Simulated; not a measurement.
# Alpha-Ga2S3 ferroelectric layer bilayer (AB) in a perpendicular field

Wanted: the out-of-plane response of the alpha-Ga2S3 ferroelectric layer bilayer (AB). A positive field points along +c.

Calculated with an electronic-structure code; plane-wave DFT, PBE-D3(BJ), built-in PAW.

**1. Set-up**

The cell holds 10 atoms: 6 S and 4 Ga. Its edges and angles: a = 3.650 Å, b = 3.650 Å, c = 61.809 Å, α = 90.0°, β = 90.0°, γ = 120.0°. Regions: layer 1: alpha-Ga2S3 ferroelectric layer, 5 atoms (3 S and 2 Ga); layer 2: alpha-Ga2S3 ferroelectric layer, 5 atoms (3 S and 2 Ga). Vacuum lies along c.

**2. Relaxing the slab**

The starting cell is a guess, so the in-plane lattice and the atoms are relaxed first, with the slab cut off from its images along the normal.

Contents of input.yaml:

```yaml
crystal:
  lattice:
    - [3.65, 0.0, 0.0]
    - [-1.825, 3.1609927238, 0.0]
    - [0.0, 0.0, 61.8085709706]
  atoms:
    - { symbol: S, position: [0.0, 0.0, 0.3753524735] }
    - { symbol: Ga, position: [0.3333333333, 0.6666666667, 0.3935943549] }
    - { symbol: S, position: [0.3333333333, 0.6666666667, 0.430320653] }
    - { symbol: Ga, position: [0.6666666667, 0.3333333333, 0.4555077887] }
    - { symbol: S, position: [0.0, 0.0, 0.4757315211] }
    - { symbol: S, position: [0.6666666667, 0.3333333333, 0.5242684789] }
    - { symbol: Ga, position: [0.0, 0.0, 0.5425103602] }
    - { symbol: S, position: [0.0, 0.0, 0.5792366583] }
    - { symbol: Ga, position: [0.3333333333, 0.6666666667, 0.604423794] }
    - { symbol: S, position: [0.6666666667, 0.3333333333, 0.6246475265] }
  periodic: [true, true, false]
kpoints:
  mp_grid: { grid: [12, 12, 1] }
hamiltonian:
  xc: pbe
  dispersion: d3bj
scf:
  occupations: { method: fermi_dirac, width: 0.05 }
  convergence: { dr2_threshold: 1.0e-09 }
relax:
  f_tol: 0.004
  max_steps: 90
  cell: {}
output:
  write_potential: true
  write_density: true
  volumetric_format: npy
```

The run is started by

```
$ dft run input.yaml --threads 4 --pin off --max-ram 8192MiB --backend cpu --events-out ev --progress --plain --runs-dir out
```

Numbers of over 12 decimals in the logs are rounded to 6 here.

Output:

```text
Warning: relax.cell: scf.convergence.dr2_threshold = 1e-9 eV is looser than the 1.54895756315e-10 eV advised for a relaxation that steers and ends on the stress (1e-10 eV for each atom of the cell: 10, times the square of relax.cell.stress_2d_tol = 0.05 N/m over 25.4 Å (the atoms' height at the walk's start and 5 Å past either face), 1.968e-2 GPa, over a crystal's default 0.05). What an SCF threshold leaves in a stress goes as its square root, and in the free energy as the threshold itself, and one threshold admits the most on a small cell: [figures from the program's tests cut] Set scf.convergence.dr2_threshold to 1.54895756315e-10 eV or tighter. [rest of the remark cut]
Engine: dft, x86_64-unknown-linux-gnu
Pseudopotentials: kind: paw
Pseudopotential: S, paw, valence charge 6, recommended cutoff 420 eV (normal), S.paw
Pseudopotential: Ga, paw, valence charge 13, recommended cutoff 420 eV (normal), Ga.paw
Functional definition: PBE
  parameter kappa = 0.804
  parameter beta = 0.066725
  exchange = pbe_x(kappa = kappa, mu = beta*pi^2/3)
  correlation = pbe_c(beta = beta)
Crystal: 10 atoms, lattice volume = 713.124 Å³
Basis set: ecut = 420 eV, 13731 PW (Γ), exchange–correlation on 50×50×864 points (8 copies of the dense FFT grid, shifted against one another)
Bands: 54, of which v1, the nominal top of the filled ones, is band 44 counted from 1 (43 counted from 0)
Symmetry: 6 space group operations
Space group: P3m1 (ITA 156), of the structure as read, at distance tolerance 8.9e-5 Å
k-points: 19 of 144 (time reversal used)
Non-local potential: S, projectors of the file, l = 0: 2, l = 1: 2, l = 2: 2
Non-local potential: Ga, projectors of the file, l = 0: 2, l = 1: 2, l = 2: 3, l = 3: 1
PAW form: soft (Blöchl's): semilocal exchange-correlation on the pseudo side does not see the compensation charge
PAW one-centre angular grid: S, 110 points (default); XC on 64 Gauss nodes
PAW one-centre angular grid: Ga, 590 points (default); XC on 64 Gauss nodes
Initial density: superposition of atomic densities (neutral atoms: chi_scale 0, normalization atom), corrected by the library's trained network
Initial wavefunctions: pseudopotential atomic-orbital guess
Functional: x = pbe(κ = 0.804, μ = 0.219515), c = pbe(β = 0.066725)
SCF iter   1: F=—  HF=-20552.852334 eV  |F-HF|=—  |Δ(HF+E_count)|=         —  Δρ=1.19e-3  dr2=5.49e-1  ethr=1.77e-3  ⟨swp⟩=12.5  Hψ=6331  notcnv=0  defer=19
preconditioner: auto → Resta (q_TF=auto, 1.925 Å⁻¹)  ε∞=1.9  [insulator: Δε(μ)=1.468 eV  Ē_g=13.481 eV  σ=0.050 eV  W_gap=1.00  n_scr=36 (ndim 8)  ℏωp=13.0 eV  f_vac=0.694  D(μ)=0.00/eV (n_scr^D=0)  ε∞_Penn≈1.9  vacuum switching on, ρ_ref=1.3e-2 e/Å³]
SCF iter   2: F=—  HF=-20553.961772 eV  |F-HF|=—  |Δ(HF+E_count)|=    1.11e0  Δρ=1.94e-2  dr2=2.89e2  ethr=6.24e-4  ⟨swp⟩=5.2  Hψ=1820  notcnv=0  defer=62  recentre
preconditioner: auto → LDOS  [metal: Δε(μ)=0.011 eV  Ē_g=13.038 eV  σ=0.050 eV  W_gap=0.05  n_scr=36 (ndim 8)  ℏωp=13.0 eV  f_vac=0.694  D(μ)=8.14/eV (n_scr^D=28)  β→1.0]
SCF iter   3: F=—  HF=-20552.841513 eV  |F-HF|=—  |Δ(HF+E_count)|=    1.12e0  Δρ=8.75e-4  dr2=4.57e-1  ethr=6.24e-4  ⟨swp⟩=4.4  Hψ=1772  notcnv=0  defer=39
SCF iter   4: F=—  HF=-20552.831179 eV  |F-HF|=—  |Δ(HF+E_count)|=   1.03e-2  Δρ=7.57e-4  dr2=3.81e-1  ethr=5.19e-4  ⟨swp⟩=1.5  Hψ=1244  notcnv=0  defer=47
SCF iter   5: F=—  HF=-20552.824037 eV  |F-HF|=—  |Δ(HF+E_count)|=   7.14e-3  Δρ=6.39e-4  dr2=3.23e-1  ethr=4.33e-4  ⟨swp⟩=1.6  Hψ=991  notcnv=0  defer=49
SCF iter   6: F=—  HF=-20552.815369 eV  |F-HF|=—  |Δ(HF+E_count)|=   8.67e-3  Δρ=5.94e-4  dr2=2.61e-1  ethr=3.67e-4  ⟨swp⟩=1.6  Hψ=1050  notcnv=0  defer=50
SCF iter   7: F=—  HF=-20552.806119 eV  |F-HF|=—  |Δ(HF+E_count)|=   9.25e-3  Δρ=5.27e-4  dr2=1.97e-1  ethr=2.97e-4  ⟨swp⟩=2.2  Hψ=1325  notcnv=0  defer=66
SCF iter   8: F=—  HF=-20552.795718 eV  |F-HF|=—  |Δ(HF+E_count)|=   1.04e-2  Δρ=4.31e-4  dr2=1.25e-1  ethr=2.24e-4  ⟨swp⟩=2.1  Hψ=1049  notcnv=0  defer=71
SCF iter   9: F=—  HF=-20552.786249 eV  |F-HF|=—  |Δ(HF+E_count)|=   9.47e-3  Δρ=3.46e-4  dr2=6.06e-2  ethr=1.42e-4  ⟨swp⟩=2.4  Hψ=1268  notcnv=0  defer=65
SCF iter  10: F=—  HF=-20552.779206 eV  |F-HF|=—  |Δ(HF+E_count)|=   7.04e-3  Δρ=3.98e-4  dr2=4.17e-2  ethr=6.89e-5  ⟨swp⟩=3.5  Hψ=1603  notcnv=0  defer=70
SCF iter  11: F=—  HF=-20552.777826 eV  |F-HF|=—  |Δ(HF+E_count)|=   1.38e-3  Δρ=1.62e-4  dr2=2.71e-3  ethr=4.73e-5  ⟨swp⟩=2.0  Hψ=1196  notcnv=0  defer=67
SCF iter  12: F=—  HF=-20552.777882 eV  |F-HF|=—  |Δ(HF+E_count)|=   5.67e-5  Δρ=1.43e-4  dr2=4.90e-3  ethr=3.08e-6  ⟨swp⟩=2.6  Hψ=1443  notcnv=0  defer=67
SCF iter  13: F=—  HF=-20552.777813 eV  |F-HF|=—  |Δ(HF+E_count)|=   6.98e-5  Δρ=1.03e-4  dr2=3.43e-3  ethr=3.08e-6  ⟨swp⟩=1.3  Hψ=986  notcnv=0  defer=67
SCF iter  14: F=—  HF=-20552.777676 eV  |F-HF|=—  |Δ(HF+E_count)|=   1.36e-4  Δρ=4.09e-5  dr2=6.47e-4  ethr=3.08e-6  ⟨swp⟩=1.3  Hψ=969  notcnv=0  defer=67
SCF iter  15: F=—  HF=-20552.777650 eV  |F-HF|=—  |Δ(HF+E_count)|=   2.62e-5  Δρ=1.20e-5  dr2=4.67e-5  ethr=7.35e-7  ⟨swp⟩=2.0  Hψ=1169  notcnv=0  defer=67
SCF iter  16: F=—  HF=-20552.777621 eV  |F-HF|=—  |Δ(HF+E_count)|=   2.92e-5  Δρ=1.58e-5  dr2=1.16e-4  ethr=5.31e-8  ⟨swp⟩=2.8  Hψ=1350  notcnv=0  defer=67
SCF iter  17: F=—  HF=-20552.777618 eV  |F-HF|=—  |Δ(HF+E_count)|=   2.66e-6  Δρ=9.03e-6  dr2=3.37e-5  ethr=5.31e-8  ⟨swp⟩=1.2  Hψ=958  notcnv=0  defer=67
SCF iter  18: F=—  HF=-20552.777618 eV  |F-HF|=—  |Δ(HF+E_count)|=   4.47e-8  Δρ=2.68e-6  dr2=1.25e-6  ethr=3.83e-8  ⟨swp⟩=1.9  Hψ=986  notcnv=0  defer=67
SCF iter  19: F=—  HF=-20552.777767 eV  |F-HF|=—  |Δ(HF+E_count)|=   1.49e-4  Δρ=1.61e-6  dr2=8.97e-8  ethr=1.42e-9  ⟨swp⟩=2.6  Hψ=1412  notcnv=0  defer=67
SCF iter  20: F=—  HF=-20552.777767 eV  |F-HF|=—  |Δ(HF+E_count)|=   3.43e-9  Δρ=6.40e-7  dr2=1.01e-8  ethr=1.02e-10  ⟨swp⟩=2.8  Hψ=1713  notcnv=0  defer=67
SCF iter  21: F=—  HF=-20552.777767 eV  |F-HF|=—  |Δ(HF+E_count)|=   4.90e-9  Δρ=3.26e-7  dr2=3.19e-9  ethr=1.15e-11  ⟨swp⟩=2.9  Hψ=1969  notcnv=0  defer=67
SCF iter  22: F=-20552.777767 eV  HF=-20552.777767 eV  |F-HF|=7.60e-10  |Δ(HF+E_count)|=  6.80e-10  Δρ=1.08e-7  dr2=5.43e-10  ethr=1.14e-12  ⟨swp⟩=8.1  Hψ=8039  notcnv=0
SCF 1 converged in 22 iterations: F = -20552.777767 eV  dr2 = 5.43e-10
  greatest PAW one-centre occupation: 0.996 electrons in one spin orbital (limit 2), on the Ga atom at site 3 (counted from 0), in its partial waves of l = 2
[...]
SCF iter  11: F=—  HF=-20553.073102 eV  |F-HF|=—  |Δ(HF+E_count)|=  1.49e-10  Δρ=2.37e-7  dr2=3.83e-9  ethr=1.82e-11  ⟨swp⟩=2.7  Hψ=1520  notcnv=0  defer=62
SCF iter  12: F=—  HF=-20553.073102 eV  |F-HF|=—  |Δ(HF+E_count)|=   1.60e-9  Δρ=1.01e-7  dr2=2.37e-9  ethr=1.14e-12  ⟨swp⟩=10.5  Hψ=7892  notcnv=0
SCF iter  13: F=-20553.073102 eV  HF=-20553.073102 eV  |F-HF|=9.35e-10  |Δ(HF+E_count)|=  8.73e-11  Δρ=7.28e-8  dr2=4.34e-10  ethr=1.14e-12  ⟨swp⟩=8.1  Hψ=6841  notcnv=0
SCF 3 converged in 13 iterations: F = -20553.073102 eV  dr2 = 4.34e-10
relax step   3: F+E_penalty+E_count = -20553.07310237 eV  Δ(F+E_penalty+E_count) = -6.401e-2 eV  max|allowed force component| = 1.444e-1 eV/Å  Δτ_max = 0.1420 Å  P = -0.849 N/m  Ω = 700.178 Å³  energy of the carried Pulay correction = +7.245e-4 eV  fix = [c, alpha, beta]  reactions: c -0.000 N/m  (13 SCF iters, accepted)
[...]
relax step   4: F+E_penalty+E_count = -20553.07668037 eV  Δ(F+E_penalty+E_count) = -3.578e-3 eV  max|allowed force component| = 3.662e-2 eV/Å  Δτ_max = 0.0189 Å  P = -0.032 N/m  Ω = 695.892 Å³  energy of the carried Pulay correction = +9.672e-4 eV  fix = [c, alpha, beta]  reactions: c -0.000 N/m  (11 SCF iters, accepted)
[...]
relax step   5: F+E_penalty+E_count = -20553.07674112 eV  Δ(F+E_penalty+E_count) = -6.075e-5 eV  max|allowed force component| = 4.121e-2 eV/Å  Δτ_max = 0.0157 Å  P = -0.012 N/m  Ω = 695.115 Å³  energy of the carried Pulay correction = +1.011e-3 eV  fix = [c, alpha, beta]  reactions: c -0.000 N/m  (11 SCF iters, accepted)
[...]
relax step   6: F+E_penalty+E_count = -20553.07691939 eV  Δ(F+E_penalty+E_count) = -1.783e-4 eV  max|allowed force component| = 1.617e-3 eV/Å  Δτ_max = 0.0027 Å  P = -0.002 N/m  Ω = 695.408 Å³  energy of the carried Pulay correction = +9.948e-4 eV  fix = [c, alpha, beta]  reactions: c -0.000 N/m  (10 SCF iters, accepted)
Initial wavefunctions: pseudopotential atomic-orbital guess (no wavefunctions were taken with the density)
iter 1 solved again at ethr=1.67e-7 eV; its pass at ethr=3.10e-3 eV (dr2=1.47e-4 eV) is discarded
SCF iter   1: F=—  HF=-20553.075863 eV  |F-HF|=—  |Δ(HF+E_count)|=         —  Δρ=1.48e-5  dr2=5.20e-7  ethr=1.67e-7  ⟨swp⟩=5.6  Hψ=11332  notcnv=0
preconditioner: auto → LDOS  [insulator: Δε(μ)=0.422 eV  Ē_g=13.628 eV  σ=0.050 eV  W_gap=0.97  n_scr=38 (ndim 8)  ℏωp=13.2 eV  f_vac=0.701  D(μ)=0.05/eV (n_scr^D=2)  ε∞_Penn≈1.9  β→1.0]
SCF iter   2: F=—  HF=-20553.075874 eV  |F-HF|=—  |Δ(HF+E_count)|=   1.15e-5  Δρ=1.19e-5  dr2=4.64e-7  ethr=5.90e-10  ⟨swp⟩=3.5  Hψ=2794  notcnv=0
SCF iter   3: F=—  HF=-20553.075874 eV  |F-HF|=—  |Δ(HF+E_count)|=   4.63e-7  Δρ=6.25e-6  dr2=2.16e-7  ethr=5.27e-10  ⟨swp⟩=2.0  Hψ=1862  notcnv=0
SCF iter   4: F=—  HF=-20553.075873 eV  |F-HF|=—  |Δ(HF+E_count)|=   2.03e-7  Δρ=1.96e-6  dr2=2.49e-8  ethr=2.46e-10  ⟨swp⟩=3.5  Hψ=2406  notcnv=0
SCF iter   5: F=—  HF=-20553.075873 eV  |F-HF|=—  |Δ(HF+E_count)|=   1.95e-8  Δρ=3.43e-7  dr2=3.16e-9  ethr=2.83e-11  ⟨swp⟩=2.5  Hψ=2169  notcnv=0
SCF iter   6: F=-20553.075873 eV  HF=-20553.075873 eV  |F-HF|=5.60e-10  |Δ(HF+E_count)|=   1.10e-9  Δρ=1.16e-7  dr2=6.56e-10  ethr=1.14e-12  ⟨swp⟩=16.8  Hψ=9158  notcnv=0
SCF 7 converged in 6 iterations: F = -20553.075873 eV  dr2 = 6.56e-10
relax step   7: F+E_penalty+E_count = -20553.07587336 eV  Δ(F+E_penalty+E_count) = +1.046e-3 eV  max|allowed force component| = 1.642e-3 eV/Å  Δτ_max = 0.0000 Å  P = +0.002 N/m  Ω = 695.408 Å³  fix = [c, alpha, beta]  reactions: c +0.000 N/m  stress off target by 1.62e-3 N/m on what of the cell is left free  SCF on the basis re-selected at this cell (its energy is not comparable with the rows above)  (6 SCF iters)
basis re-selected at this cell: Δ(F+E_penalty+E_count) = +1.046e-3 eV, ΔP = +0.004 N/m vs the last step (what re-selecting the basis moved, of the pressure what is left beyond the Pulay correction that the steps carried, after the strain that the cell walked since its last selection, with what the two solves' SCF thresholds leave and, on support functions, any second-order correction that the steps lacked; it is no m [...]
WARN: The output density's exchange-correlation potential varies sharply where the density is thin. Do not read a vacuum level from v_tot or v_xc, or from such a field of the output density. On a cell that repeats whose density bears no net charge and no dipole along the vacuum's axis use v_es (v_loc + v_h of the components); under efield.dipole_correction with no amplitude use v_es + v_field, which holds any externa [...]
SCF converged after 6 iterations
Free energy (F): -20553.075873 eV
Harris-Foulkes:  -20553.075873 eV  (|F-HF|=5.60e-10)
Internal energy: -20553.075102 eV  (E = F + TS)
E sigma→0 (E₀):  -20553.075488 eV
Entropy (-TS):   -0.000771 eV (-0.077 meV/atom)
Fermi energy:    -5.151894 eV
--- Per-component energies (eV) ---
  E_band       = -1372.011529
  E_kinetic    = 1102.923868
  E_local      = -612951.963676  (includes V_loc(G=0)·N_el)
  E_nonlocal   = 1882.255375
  E_hartree    = 305523.093990
  E_xc         = -855.565085
  E_vxc        = -752.611423  (∫ρ·V_xc dr)
  E_paw        = -11571.391519  (= ΣΔE_a)
  E_vpaw       = -1698.798476  (= ΣTr[D̂ρ^β])
  E_aug_tail   = -0.000421  (compensation charges beyond the density's cutoff)
  E_ewald      = 296320.248507
  E_disp       = -2.676141  (pairwise vdW)
  E_smearing   = -0.000771  (= −TS)
  E_closure    = -0.000000  (closes the sum)
  Σ components = -20553.075873   (vs F -20553.075873, Δ=0.00e0)
--- Forces (eV/Å), atoms counted from 1 ---
  atom   1  S      0.00000000    -0.00000000     0.00047729
  atom   2  Ga     0.00000000     0.00000000    -0.00100299
  atom   3  S      0.00000000    -0.00000000    -0.00047058
  atom   4  Ga     0.00000000     0.00000000     0.00156043
  atom   5  S      0.00000000     0.00000000    -0.00106107
  atom   6  S      0.00000000    -0.00000000     0.00046323
  atom   7  Ga    -0.00000000     0.00000000    -0.00100783
  atom   8  S     -0.00000000    -0.00000000     0.00007244
  atom   9  Ga     0.00000000     0.00000000     0.00164230
  atom  10  S      0.00000000     0.00000000    -0.00066931
  max |Σ_I F_I| component: 3.89e-6 eV/Å
--- 2D stress c σ (N/m, compression-positive) ---
        0.001616      -0.000000      -0.000000
       -0.000000       0.001616       0.000000
       -0.000000       0.000000       0.000000
  P = ½ c Tr σ = 0.0016 N/m
--- Band table (eV; the first three rows and the last of 19) ---
  k-point 0: bands = [... 40 lower, -5.6974, -5.6974, -5.5857, -5.5857, -4.9665, -3.7722, -3.3206, -2.3307, ... 6 higher]
  k-point 1: bands = [... 40 lower, -6.2444, -5.9974, -5.7540, -5.4320, -4.5859, -3.4058, -3.0366, -2.1782, ... 6 higher]
  k-point 2: bands = [... 40 lower, -6.4948, -6.4211, -6.1674, -5.3885, -4.0967, -3.2525, -2.7096, -2.4382, ... 6 higher]
  k-point 18: bands = [... 40 lower, -7.8717, -7.3954, -7.1315, -5.7999, -4.2174, -3.4919, -2.8631, -2.0790, ... 6 higher]
  the weakly bound empty levels are not read free of the cell's end (no_gap_told)
--- Relaxed structure (6 steps of the walk, 6 accepted, 1 SCFs on fresh bases) ---
  F+E_penalty+E_count = -20553.07587336 eV   max|allowed force component| = 1.642e-3 eV/Å   (the final SCF, on the basis selected at the relaxed cell)
  cell:  # Å, volume = 695.4083 Å³
    - [3.604378, 0.0, 0]
    - [-1.802189, 3.121483, 0]
    - [0, 0, 61.8085709706]
  atoms:
    - { symbol: S, position: [0, 0, 0.378921] }
    - { symbol: Ga, position: [0.333333, 0.666667, 0.396082] }
    - { symbol: S, position: [0.333333, 0.666667, 0.431723] }
    - { symbol: Ga, position: [0.666667, 0.333333, 0.456514] }
    - { symbol: S, position: [0, 0, 0.475009] }
    - { symbol: S, position: [0.666667, 0.333333, 0.524802] }
    - { symbol: Ga, position: [0, 0, 0.541866] }
    - { symbol: S, position: [0, 0, 0.577499] }
    - { symbol: Ga, position: [0.333333, 0.666667, 0.602310] }
    - { symbol: S, position: [0.666667, 0.333333, 0.620868] }
```

Wall time 5.4 min (4 threads of Intel Xeon at 2.50GHz (Skylake/Cascade Lake), shared host); peak memory 1.5 GiB.

The steps of the relaxation:

```
step  energy less that of the first step (eV)  largest force component (eV/Å)  volume (Å³)
   1                                   0.0000                          1.0776       713.12
   2                                  -0.2313                          0.5662       712.87
   3                                  -0.2953                          0.1444       700.18
   4                                  -0.2989                          0.0366       695.89
   5                                  -0.2990                          0.0412       695.11
   6                                  -0.2992                          0.0016       695.41
  7*                                  -0.2981                          0.0016       695.41
```

Relaxation steps marked * repeat the geometry before them on a plane-wave basis chosen anew for their cell, so energy and pressure can jump there.

Forces are held to the 6 operations that the run works with; a distortion that breaks them can't arise in this run.

```
cell as run  before  after  change
      a (Å)   3.650  3.604  -1.2 %
      b (Å)   3.650  3.604  -1.2 %
```

The atoms that moved most (Å, along periodic axes as changes of fractional coordinates times the final cell, across vacuum about the mean position):

```csv
atom,dx,dy,dz,length
S10,0.000,0.000,-0.234,0.234
S1,0.000,0.000,0.221,0.221
Ga2,0.000,0.000,0.154,0.154
Ga9,0.000,0.000,-0.131,0.131
S8,0.000,0.000,-0.107,0.107
S3,0.000,0.000,0.087,0.087
Ga4,0.000,0.000,0.062,0.062
S5,0.000,0.000,-0.045,0.045
```

Numbers from this step:

| Property | Result |
| --- | --- |
| energy at zero smearing | -20553.0755 eV |

The lattice constant a goes from 3.650 to 3.604 Å.

(Part 1 of 3 ends here.)

[Logs are printed without paths, hosts, clocks, repeated set-up lines and the standing remarks that a program may print on its own settings, such as how far it seeks lower states.]

[Hosts, paths, dates, database ids (printed as entryN), source tags and the programs' standing remarks are cut or masked in the printed files.]

[Maps of the electrostatic potential energy from the program leave out the sawtooth potential of an applied field or a dipole correction, so their vacuum need not be flat; planar profiles and work functions include it.]
